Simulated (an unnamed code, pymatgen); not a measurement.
**An unknown phase: cell and symmetry from its lines**

The list is the powder pattern of one crystalline phase, taken with neutrons of λ = 1.1545 Å. Its formula is TaTl3. Its calculated density is 13.61 g/cm³.

Simulated with pymatgen: kinematic powder neutron diffraction, constant wavelength, bound coherent scattering lengths of natural elements, Lorentz factor 1/(sin² θ cos θ), nuclear scattering alone; no thermal factor. Listed are lines of intensity 2 or more between 0° and 50°.

2θ in degrees (relative intensity): 25.187 (100), 27.508 (20), 29.961 (37), 41.122 (37), 41.162 (2.2), 42.884 (19), 47.249 (26)

Find the lattice, the cell and the symmetry.

A cell with tetragonal axes accounts for every line: 1/d² = (h² + k²)/a² + l²/c². Least squares over the listed lines gives 1/a² = 0.050130 and 1/c² = 0.002651 Å⁻².

| 2θ (°) | 1/d² obs | hkl | 1/d² calc |
| --- | --- | --- | --- |
| 25.187 | 0.14266 | 114 | 0.14267 |
| 27.508 | 0.16964 | 008 | 0.16964 |
| 29.961 | 0.20052 | 200 | 0.20052 |
| 41.122 | 0.37016 | 208 | 0.37016 |
| 41.162 | 0.37085 | 1 0 11 | 0.37085 |
| 42.884 | 0.40104 | 220 | 0.40104 |
| 47.249 | 0.48195 | 1 1 12 | 0.48195 |

Cell: a = 4.4663 Å, c = 19.4235 Å; volume 387.5 Å³.

All indices obey h+k+l=2n, so the lattice is body-centred (I). The space group sets no further condition on zones or rows. Absences alone leave I4, I-4, I4/m, I422, I4mm, I-4m2, I-42m and I4/mmm; intensities must choose among them. The listed lines don't settle it: they also obey conditions that the true group lacks (for one, hk0: k=2n; 00l: l=4n), since the lines that break them are weak, overlapped or out of range. Groups such as I4_1/a, I4_1 and I4_122, each with conditions of its own, can't be excluded from this list.

Z = ρV/(1.6605 M) = 13.61 × 387.5/(1.6605 × 794.10) = 4.00, so Z = 4.

Structure used (TaTl3, I4/mmm (no. 139)):

| site | atom | x | y | z |
| --- | --- | --- | --- | --- |
| 4e | Tl | 0 | 0 | 0.3748 |
| 4d | Tl | 1/2 | 0 | 1/4 |
| 4c | Tl | 0 | 1/2 | 0 |
| 4e | Ta | 0 | 0 | 0.1108 |

The structure is made up (other elements in a known structure type) and was relaxed with DFT (PBE) in that symmetry; it need not be stable.

Wall times of the underlying runs (TaTl3), all on 4 threads of Intel Xeon at 2.60GHz (Ice Lake), shared host:

| program | run | level | atoms | k-mesh | cutoff | wall time |
| --- | --- | --- | --- | --- | --- | --- |
| pymatgen | neutron powder pattern | – | – | – | – | 1.6 s |
| unnamed code | cell relaxation | PBE | 8 | 9×9×9 | 420 eV | 56 s |

[A formula made up here can match a known compound.]
